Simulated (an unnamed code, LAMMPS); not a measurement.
# Molecular dynamics of Ga2O3 with crystalline order left by the classical run (95 atoms), part 2 of 3

Aim: follow Ga2O3 with crystalline order left by the classical run (95 atoms) for a short time with forces from DFT, then look at structure and electrons in the last frame.

unnamed code; Kohn-Sham DFT, RPBE, PAW (set soft_2), plane waves.

The cell: 38 Ga and 57 O. The quench rate of 50 K/ps far exceeds what a furnace or splat quench reaches. The network of bonds at the start is that of the classical potential that made the cell. Sampling is at Γ alone, for a cell whose shortest periodic width is 10 Å.

So far. Step 3 (Single point at the start): Neighbours are counted within 2.50 Å (O-Ga).

## (4) Dynamics at 600 K

A Langevin thermostat couples each atom to a heat bath, at the price of damped dynamics. The time step is 1.0 fs.

File input.yaml:

```yaml
crystal:
  lattice:
    - [10.2635, 0.0, 0.0]
    - [0.0, 10.2635, 0.0]
    - [0.0, 0.0, 10.2635]
  atoms:
    [... the 95 atom lines of step 3 ...]
kpoints:
  mp_grid: { grid: [1, 1, 1] }
hamiltonian:
  xc: rpbe
scf:
  occupations: { method: fixed }
output:
  forces: true
md:
  timestep: 1.0
  n_steps: 222
  ensemble: nvt_langevin
  temperature: 600
  initial_velocities: maxwell_boltzmann
  seed: 1443
```

Command:

```
$ dft run input.yaml --threads 4 --pin off --max-ram 8192MiB --backend cpu --events-out ev --progress --plain --runs-dir out
```

Numbers of over 12 decimals in the logs are rounded to 6 here.

Output:

```text
Warning: md: disabling space-group detection — thermal motion breaks the input geometry's symmetry, so no spatial operation reduces the k-mesh or symmetrises the density; time reversal is kept, so that k and −k are solved as one point where they differ and the mesh holds both, and exact exchange and, on two spinor components, a DFT+U term hold to it where the run has them: [...]
[...]
Crystal: 95 atoms, lattice volume = 1081.151 Å³
Basis set: ecut = 420 eV, 21247 PW (Γ), exchange–correlation on 144×144×144 points (8 copies of the dense FFT grid, shifted against one another)
Bands: 513, of which v1, the nominal top of the filled ones, is band 418 counted from 1 (417 counted from 0)
Symmetry: 1 space group operations
k-points: 1
[...]
SCF iter   1: F=—  HF=-176426.068456 eV  |F-HF|=—  |Δ(HF+E_count)|=         —  Δρ=6.30e-3  dr2=3.70e-1  ethr=1.77e-3  ⟨swp⟩=5.0  Hψ=1422  notcnv=0  defer=91
[...]
SCF iter  10: F=-176425.988481 eV  HF=-176425.988481 eV  |F-HF|=4.64e-8  |Δ(HF+E_count)|=   1.43e-7  Δρ=1.91e-6  dr2=4.59e-8  ethr=1.14e-11  ⟨swp⟩=2.0  Hψ=1724  notcnv=0
SCF 1 converged in 10 iterations: F = -176425.988481 eV  dr2 = 4.59e-8
[...]
md step     0: t =     0.00 fs  T =   593.7 K  F+E_penalty+E_count = -176425.98848139 eV  E_kin = 7.290264 eV  (10 SCF iters)
[...]
md step     1: t =     1.00 fs  T =   598.5 K  F+E_penalty+E_count = -176425.95044418 eV  E_kin = 7.349454 eV  (8 SCF iters)
[...]
md step     2: t =     2.00 fs  T =   604.3 K  F+E_penalty+E_count = -176425.85305466 eV  E_kin = 7.420223 eV  (8 SCF iters)
md step     3: t =     3.00 fs  T =   588.6 K  F+E_penalty+E_count = -176425.70035695 eV  E_kin = 7.227910 eV  (8 SCF iters)
md step     4: t =     4.00 fs  T =   555.8 K  F+E_penalty+E_count = -176425.50017043 eV  E_kin = 6.825292 eV  (8 SCF iters)
md step     5: t =     5.00 fs  T =   537.7 K  F+E_penalty+E_count = -176425.26465605 eV  E_kin = 6.603112 eV  (6 SCF iters)
md step     6: t =     6.00 fs  T =   524.1 K  F+E_penalty+E_count = -176424.99888798 eV  E_kin = 6.435258 eV  (6 SCF iters)
md step     7: t =     7.00 fs  T =   486.9 K  F+E_penalty+E_count = -176424.70983241 eV  E_kin = 5.979005 eV  (6 SCF iters)
md step     8: t =     8.00 fs  T =   458.9 K  F+E_penalty+E_count = -176424.41042955 eV  E_kin = 5.635561 eV  (6 SCF iters)
md step     9: t =     9.00 fs  T =   440.7 K  F+E_penalty+E_count = -176424.11398826 eV  E_kin = 5.411938 eV  (6 SCF iters)
md step    10: t =    10.00 fs  T =   418.6 K  F+E_penalty+E_count = -176423.83316420 eV  E_kin = 5.140064 eV  (8 SCF iters)
md step    11: t =    11.00 fs  T =   394.0 K  F+E_penalty+E_count = -176423.57801404 eV  E_kin = 4.838397 eV  (6 SCF iters)
md step    12: t =    12.00 fs  T =   374.0 K  F+E_penalty+E_count = -176423.35729017 eV  E_kin = 4.592675 eV  (6 SCF iters)
md step    13: t =    13.00 fs  T =   368.9 K  F+E_penalty+E_count = -176423.17229001 eV  E_kin = 4.529560 eV  (6 SCF iters)
md step    14: t =    14.00 fs  T =   363.0 K  F+E_penalty+E_count = -176423.02994988 eV  E_kin = 4.457222 eV  (6 SCF iters)
md step    15: t =    15.00 fs  T =   365.2 K  F+E_penalty+E_count = -176422.93954124 eV  E_kin = 4.484069 eV  (6 SCF iters)
md step    16: t =    16.00 fs  T =   367.0 K  F+E_penalty+E_count = -176422.89329415 eV  E_kin = 4.506836 eV  (6 SCF iters)
md step    17: t =    17.00 fs  T =   376.9 K  F+E_penalty+E_count = -176422.87650513 eV  E_kin = 4.628832 eV  (6 SCF iters)
md step    18: t =    18.00 fs  T =   362.0 K  F+E_penalty+E_count = -176422.88777781 eV  E_kin = 4.445568 eV  (6 SCF iters)
md step    19: t =    19.00 fs  T =   366.4 K  F+E_penalty+E_count = -176422.92580018 eV  E_kin = 4.499749 eV  (6 SCF iters)
md step    20: t =    20.00 fs  T =   392.7 K  F+E_penalty+E_count = -176422.98015574 eV  E_kin = 4.822398 eV  (8 SCF iters)
md step    21: t =    21.00 fs  T =   406.9 K  F+E_penalty+E_count = -176423.04825077 eV  E_kin = 4.996224 eV  (6 SCF iters)
md step    22: t =    22.00 fs  T =   423.6 K  F+E_penalty+E_count = -176423.11953119 eV  E_kin = 5.201831 eV  (6 SCF iters)
md step    23: t =    23.00 fs  T =   430.3 K  F+E_penalty+E_count = -176423.18638632 eV  E_kin = 5.284073 eV  (6 SCF iters)
[...]
md step   215: t =   215.00 fs  T =   575.4 K  F+E_penalty+E_count = -176422.14154461 eV  E_kin = 7.065337 eV  (6 SCF iters)
md step   216: t =   216.00 fs  T =   547.2 K  F+E_penalty+E_count = -176422.07682124 eV  E_kin = 6.719655 eV  (6 SCF iters)
md step   217: t =   217.00 fs  T =   561.8 K  F+E_penalty+E_count = -176421.99804095 eV  E_kin = 6.899167 eV  (6 SCF iters)
md step   218: t =   218.00 fs  T =   545.6 K  F+E_penalty+E_count = -176421.91639577 eV  E_kin = 6.699786 eV  (6 SCF iters)
md step   219: t =   219.00 fs  T =   537.7 K  F+E_penalty+E_count = -176421.84636542 eV  E_kin = 6.602983 eV  (6 SCF iters)
md step   220: t =   220.00 fs  T =   523.1 K  F+E_penalty+E_count = -176421.78671569 eV  E_kin = 6.423621 eV  (8 SCF iters)
md step   221: t =   221.00 fs  T =   511.6 K  F+E_penalty+E_count = -176421.74030792 eV  E_kin = 6.282409 eV  (6 SCF iters)
[...]
md step   222: t =   222.00 fs  T =   502.1 K  F+E_penalty+E_count = -176421.72181328 eV  E_kin = 6.165671 eV  (8 SCF iters)
SCF converged after 8 iterations
Free energy (F): -176421.721813 eV
[...]
Internal energy: -176421.721813 eV  (E = F + TS)
E sigma→0 (E₀):  -176421.721813 eV
Fermi energy:    7.731518 eV
[...]
--- Forces (eV/Å), atoms counted from 1 ---
  atom   1  Ga    -1.30103004     2.86012113    -1.31096333
  atom   2  Ga    -0.07606757    -1.62691998     0.39796486
  atom   3  Ga    -0.74190126     0.62366599     0.25977307
  atom   4  Ga     1.29768571     0.19722368     0.15549057
  atom   5  Ga    -0.05152796    -1.15659395    -0.10585719
  atom   6  Ga    -0.41448487    -0.28038697     0.00413999
  atom   7  Ga    -1.24037299    -0.83720661     0.94418576
  atom   8  Ga     0.88006641     0.74146423     0.72676604
  atom   9  Ga     0.48423688     2.04289928    -0.14923395
  atom  10  Ga     0.94519806     0.62343005    -0.90957463
  atom  11  Ga    -0.33802457     0.13213898     0.38552548
  atom  12  Ga    -0.16803414    -0.36554902    -1.34729239
  atom  13  Ga     0.91431851    -0.28014849    -0.50832706
  atom  14  Ga    -0.14691996    -0.77200579    -0.30833066
[...]
atom  94  O     -0.18747842    -0.39642737    -1.58718600
  atom  95  O     -0.54359864     1.32210397     1.02183168
  max |Σ_I F_I| component: 4.99e-5 eV/Å
--- MD trajectory: 222 steps, t = 0.0 → 222.0 fs ---
  final state: T = 502.1 K   F+E_penalty+E_count = -176421.72181328 eV   E_kin = 6.165671 eV
```

Wall time 43 min (4 threads of Arm Neoverse V2, shared host); peak memory 1.8 GiB.

The program notes that it switched symmetry off.

Rows from the run:

| time (fs) | T (K) | potential (meV/atom) |
| --- | --- | --- |
| 0.0 | 594 | 0.0 |
| 15.0 | 365 | 32.1 |
| 30.0 | 435 | 29.5 |
| 44.0 | 450 | 36.1 |
| 59.0 | 528 | 35.7 |
| 74.0 | 536 | 28.3 |
| 89.0 | 443 | 36.1 |
| 104.0 | 525 | 31.1 |
| 118.0 | 476 | 35.8 |
| 133.0 | 507 | 34.3 |
| 148.0 | 580 | 32.1 |
| 163.0 | 456 | 52.6 |
| 178.0 | 521 | 38.9 |
| 192.0 | 610 | 31.1 |
| 207.0 | 551 | 39.7 |
| 222.0 | 502 | 44.9 |

Mean square displacement from the first frame to the last: Ga 0.070 Å², O 0.069 Å².

Mean square displacement against time lag:

| time lag (fs) | Ga (Å²) | O (Å²) |
| --- | --- | --- |
| 1.0 | 1.9e-5 | 7.7e-5 |
| 5.0 | 4.6e-4 | 0.00186 |
| 10.0 | 0.00177 | 0.00692 |
| 14.0 | 0.00336 | 0.0126 |
| 23.0 | 0.00830 | 0.0269 |
| 28.0 | 0.0116 | 0.0341 |
| 33.0 | 0.0152 | 0.0398 |
| 37.0 | 0.0181 | 0.0434 |
| 42.0 | 0.0219 | 0.0466 |
| 46.0 | 0.0249 | 0.0484 |
| 51.0 | 0.0286 | 0.0503 |
| 60.0 | 0.0350 | 0.0533 |
| 65.0 | 0.0384 | 0.0548 |
| 69.0 | 0.0410 | 0.0559 |
| 74.0 | 0.0441 | 0.0572 |
| 78.0 | 0.0464 | 0.0579 |
| 83.0 | 0.0491 | 0.0585 |
| 88.0 | 0.0517 | 0.0588 |
| 97.0 | 0.0558 | 0.0591 |
| 101.0 | 0.0575 | 0.0593 |
| 106.0 | 0.0595 | 0.0596 |
| 111.0 | 0.0614 | 0.0598 |

Over the second half of 222 fs the temperature averages 533 K with swings of 41 K r.m.s. From first frame to last Ga has the largest mean square displacement, 0.070 Å² at the end; the farthest move is 0.65 Å. The count of bonds goes from 206 in the first frame to 193 in the last, by one set of cutoffs: 14 pairs passed out of them and 1 came within. The run spans 0.22 ps, too short for its means to be equilibrium values.

## (5) Local order late in the run

The g(r) is a mean over the second half; what follows it is taken at the last frame.

Bonds before and after, by the cutoffs listed below:

| pair | bonds before | bonds after | mean before (Å) | mean after (Å) | spread before (Å) | spread after (Å) |
| --- | --- | --- | --- | --- | --- | --- |
| O-Ga | 206 | 193 | 2.057 | 2.016 | 0.130 | 0.151 |

Density 5.47 g/cm³, 11.38 Å³ an atom.

Mean of 14 frames. g(r), total and by pair (bins of 0.1 Å):

| r (Å) | total | O-O | O-Ga | Ga-Ga |
| --- | --- | --- | --- | --- |
| 1.65 | 0.00 | 0.00 | 0.00 | 0.00 |
| 1.75 | 0.24 | 0.00 | 0.51 | 0.00 |
| 1.85 | 2.05 | 0.00 | 4.28 | 0.00 |
| 1.95 | 3.21 | 0.00 | 6.69 | 0.00 |
| 2.05 | 1.86 | 0.00 | 3.87 | 0.00 |
| 2.15 | 1.01 | 0.00 | 2.10 | 0.00 |
| 2.25 | 0.45 | 0.01 | 0.94 | 0.00 |
| 2.35 | 0.27 | 0.09 | 0.50 | 0.00 |
| 2.45 | 0.30 | 0.29 | 0.41 | 0.00 |
| 2.55 | 0.34 | 0.73 | 0.15 | 0.00 |
| 2.65 | 0.74 | 1.78 | 0.18 | 0.08 |
| 2.75 | 1.05 | 2.60 | 0.14 | 0.27 |
| 2.85 | 1.27 | 2.91 | 0.20 | 0.80 |
| 2.95 | 1.42 | 2.80 | 0.31 | 1.67 |
| 3.05 | 1.53 | 2.65 | 0.39 | 2.42 |
| 3.15 | 1.46 | 2.12 | 0.60 | 2.59 |
| 3.25 | 1.21 | 1.58 | 0.54 | 2.38 |
| 3.35 | 1.08 | 0.96 | 0.66 | 2.59 |
| 3.45 | 1.02 | 0.79 | 0.70 | 2.53 |
| 3.55 | 1.03 | 0.55 | 0.96 | 2.31 |
| 3.65 | 1.00 | 0.49 | 1.23 | 1.49 |
| 3.75 | 1.01 | 0.50 | 1.41 | 0.93 |
| 3.85 | 0.91 | 0.61 | 1.22 | 0.64 |
| 3.95 | 0.90 | 0.64 | 1.22 | 0.55 |
| 4.05 | 0.86 | 0.56 | 1.14 | 0.69 |
| 4.15 | 0.71 | 0.46 | 0.97 | 0.52 |
| 4.25 | 0.76 | 0.48 | 1.06 | 0.49 |
| 4.35 | 0.85 | 0.51 | 1.27 | 0.39 |
| 4.45 | 0.96 | 0.62 | 1.35 | 0.58 |
| 4.55 | 1.01 | 0.61 | 1.44 | 0.63 |
| 4.65 | 1.06 | 0.73 | 1.45 | 0.64 |
| 4.75 | 1.06 | 0.85 | 1.42 | 0.45 |
| 4.85 | 1.06 | 1.02 | 1.27 | 0.56 |
| 4.95 | 1.10 | 1.26 | 1.09 | 0.74 |
| 5.05 | 1.11 | 1.39 | 0.96 | 0.92 |

Bonds by pair of elements; cutoffs follow the first minimum of g(r), held within bounds set by covalent radii, and pairs that aren't listed don't count as bonded:

| pair A-B | cutoff (Å) | bonds | mean length (Å) | spread (Å) | shortest (Å) | B about A | A about B |
| --- | --- | --- | --- | --- | --- | --- | --- |
| O-Ga | 2.5 | 193 | 2.02 | 0.151 | 1.73 | 3.39 | 5.08 |

How many atoms have how many bonded neighbours:

| element | mean | 3 | 4 | 5 | 6 |
| --- | --- | --- | --- | --- | --- |
| Ga | 5.08 | 0 | 8 | 19 | 11 |
| O | 3.39 | 37 | 18 | 2 | 0 |

Bond angles, per cent of each kind in bins of 5°:

| angle (°) | O-Ga-O | Ga-O-Ga |
| --- | --- | --- |
| 65–70 | 0.2 | 0.0 |
| 70–75 | 2.5 | 0.0 |
| 75–80 | 7.4 | 0.4 |
| 80–85 | 11.9 | 3.4 |
| 85–90 | 11.4 | 7.5 |
| 90–95 | 12.9 | 8.8 |
| 95–100 | 11.9 | 10.9 |
| 100–105 | 8.2 | 11.7 |
| 105–110 | 4.7 | 7.1 |
| 110–115 | 4.5 | 10.5 |
| 115–120 | 2.7 | 10.0 |
| 120–125 | 2.5 | 8.0 |
| 125–130 | 1.2 | 6.7 |
| 130–135 | 0.2 | 5.0 |
| 135–140 | 1.2 | 3.8 |
| 140–145 | 1.0 | 2.1 |
| 145–150 | 1.2 | 0.4 |
| 150–155 | 2.0 | 1.3 |
| 155–160 | 2.0 | 1.3 |
| 160–165 | 3.2 | 0.8 |
| 165–170 | 2.7 | 0.4 |
| 170–175 | 2.0 | 0.0 |
| 175–180 | 2.2 | 0.0 |

Bond angles (no mean is given where the spread exceeds 20°):

| angle | count | mean (°) | spread (°) |
| --- | --- | --- | --- |
| O-Ga-O | 403 | - | - |
| Ga-O-Ga | 239 | 111 | 17.9 |

Oxygen atoms by the number of network formers (Si, P, Ge, B, Al, As, Ga) bound to them:

| network formers bound to O | O atoms | per cent |
| --- | --- | --- |
| 0 | 0 | 0 |
| 1 | 0 | 0 |
| 2 | 0 | 0 |
| 3 | 37 | 64.9 |
| 4 | 18 | 31.6 |
| 5 | 2 | 3.5 |

Network units: each former by its oxygen neighbours and how many of them bridge to another former:

| former | O neighbours | bridging O | atoms |
| --- | --- | --- | --- |
| Ga | 4 | 4 | 8 |
| Ga | 5 | 5 | 19 |
| Ga | 6 | 6 | 11 |

Bond length by coordination (bonds to H left out):

| element | coordination | atoms | mean bond length (Å) |
| --- | --- | --- | --- |
| Ga | 4 | 8 | 1.92 |
| Ga | 5 | 19 | 2.01 |
| Ga | 6 | 11 | 2.08 |
| O | 3 | 37 | 1.96 |
| O | 4 | 18 | 2.08 |
| O | 5 | 2 | 2.20 |

Rings of the network by King's shortest-path rule, up to 12 atoms, one path for each pair of neighbours; H, halogens, alkali and alkaline-earth atoms are left out, and the last column divides by all other atoms, bonded or not:

| ring size (atoms) | rings | per network atom |
| --- | --- | --- |
| 4 | 49 | 0.516 |
| 6 | 129 | 1.36 |
| 8 | 89 | 0.937 |
| 10 | 2 | 0.021 |

For some of the pairs, g(r) has its first main peak near 2.9 Å (O-O) and 2.0 Å (O-Ga). By these cutoffs 50 % of Ga atoms have 5 and 65 % of O atoms have 3 bonded neighbours. 0 % of the oxygens bridge two formers (Ga) and 0 % are non-bridging; 65 % join three; 32 % join four; 4 % join five. The commonest Ga unit has 5 oxygens, 5 of them shared with other formers (19 of 38 atoms). Bonds at O atoms with 3 neighbours average 1.96 Å, against 2.08 Å at those with 4. Rings of 6 atoms are the most common (48 % of those counted); sizes run from 4 to 10.

[end of part 2 of 3]

[Logs are printed without paths, hosts, clocks, repeated set-up lines and the standing remarks that a program may print on its own settings, such as how far it seeks lower states.]

[Hosts, paths, dates, database ids (printed as entryN), source tags and the programs' standing remarks are cut or masked in the printed files.]
